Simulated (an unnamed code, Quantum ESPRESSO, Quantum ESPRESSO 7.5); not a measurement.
# Band edges of Cl-CC-Cl chair, 1 layer under strain

Wanted: deformation of the bands of Cl-CC-Cl chair, 1 layer, driven from Python.

Method: plane-wave DFT, PBE, GBRV ultrasoft pseudopotentials (geometry by the unnamed code with PAW datasets; geometry under PBE), in Quantum ESPRESSO 7.5.

**1. Set-up**

The cell holds 4 atoms: 2 Cl and 2 C. Its edges and angles: a = 2.508 Å, b = 2.508 Å, c = 19.067 Å, α = 90.0°, β = 90.0°, γ = 120.0°. Vacuum lies along c.

This sheet is a model structure: its symmetry is held, and its stability is not tested here.

**2. Geometry from the unnamed code**

A relaxation in the unnamed code fixes the structure of this slab for the runs on it.

input.yaml

```yaml
crystal:
  lattice:
    - [2.508, 0.0, 0.0]
    - [-1.254, 2.1719917127, 0.0]
    - [0.0, 0.0, 19.0666666667]
  atoms:
    - { symbol: Cl, position: [0.6666666667, 0.3333333333, 0.3933566434] }
    - { symbol: C, position: [0.6666666667, 0.3333333333, 0.4867132867] }
    - { symbol: C, position: [0.3333333333, 0.6666666667, 0.5132867133] }
    - { symbol: Cl, position: [0.3333333333, 0.6666666667, 0.6066433566] }
kpoints:
  mp_grid: { grid: [12, 12, 1] }
hamiltonian:
  xc: pbe
scf:
  occupations: { method: fermi_dirac, width: 0.05 }
  convergence: { dr2_threshold: 1.0e-08 }
efield:
  axis: 3
  dipole_correction: true
  ramp_position: 0.97
  ramp_width: 0.04
relax:
  f_tol: 0.01
  cell: { fix: [c, alpha, beta] }
output:
  write_potential: true
  write_density: true
  volumetric_format: npy
```

Command:

```sh
$ dft run input.yaml --threads 2 --pin off --max-ram 4096MiB --backend cpu --events-out ev --progress --plain --runs-dir out
```

The runs that follow: running the series; running the series: PBE, PseudoDojo norm-conserving; worked from the printed numbers. Settings of the main run: cutoff 40 Ry, smearing, fd smearing, smearing width 0.002 Ry, SCF threshold 1.00e-9, maxstep 100, strains (-0.03, -0.015, 0, 0.015, 0.03), filled 11, k 18, k2 18, gbrv-pbe-1.5 potentials, 18×18×1 k-mesh, assume isolated esm, esm bc bc1.

**Question.** What will these runs give for the C11 + C12, heights clamped, PBE, GBRV ultrasoft; gap on the mesh at zero strain, PBE, GBRV ultrasoft; and C11 + C12, heights clamped, PBE, PseudoDojo norm-conserving?

The sheet's biaxial stiffness comes to 222 N/m and its gap at zero strain to 1.54 eV (PBE, GBRV ultrasoft). From −3 % to +3 % the gap on the mesh goes from 1.03 to 1.07 eV, through a peak of 1.54 eV; it is direct at every strain. The conduction bottom bends along the series, so the script's straight-line slope describes it poorly.

| Quantity | Value |
| --- | --- |
| C11 + C12, heights clamped, PBE, GBRV ultrasoft | 222 N/m |
| gap on the mesh at zero strain, PBE, GBRV ultrasoft | 1.54 eV |
| valence top below the vacuum at zero strain, PBE, GBRV ultrasoft | 3.95 eV |
| shift of the valence top per unit biaxial strain, PBE, GBRV ultrasoft | -15.6 eV |
| C11 + C12, heights clamped, PBE, PseudoDojo norm-conserving | 222 N/m |
| gap on the mesh at zero strain, PBE, PseudoDojo norm-conserving | 1.53 eV |
| valence top below the vacuum at zero strain, PBE, PseudoDojo norm-conserving | 3.94 eV |
| shift of the valence top per unit biaxial strain, PBE, PseudoDojo norm-conserving | -15.7 eV |

Heights are clamped under strain, which makes a sheet with several atomic planes too stiff. Semilocal gaps are too small.

Run times and hardware (PBE, CCl), on shared hosts:

| program | run | atoms | k-mesh | cutoff | hardware | wall time |
| --- | --- | --- | --- | --- | --- | --- |
| unnamed code | cell relaxation | 4 | 12×12×1 | 420 eV | 2 threads of Arm Neoverse V1 | 24 s |

[Logs are printed without paths, hosts, clocks, repeated set-up lines and the standing remarks that a program may print on its own settings, such as how far it seeks lower states.]

[Hosts, paths, dates, database ids (printed as entryN), source tags and the programs' standing remarks are cut or masked in the printed files.]

[Maps of the electrostatic potential energy from the unnamed code leave out the sawtooth potential of an applied field or a dipole correction, so their vacuum need not be flat; planar profiles and work functions include it.]
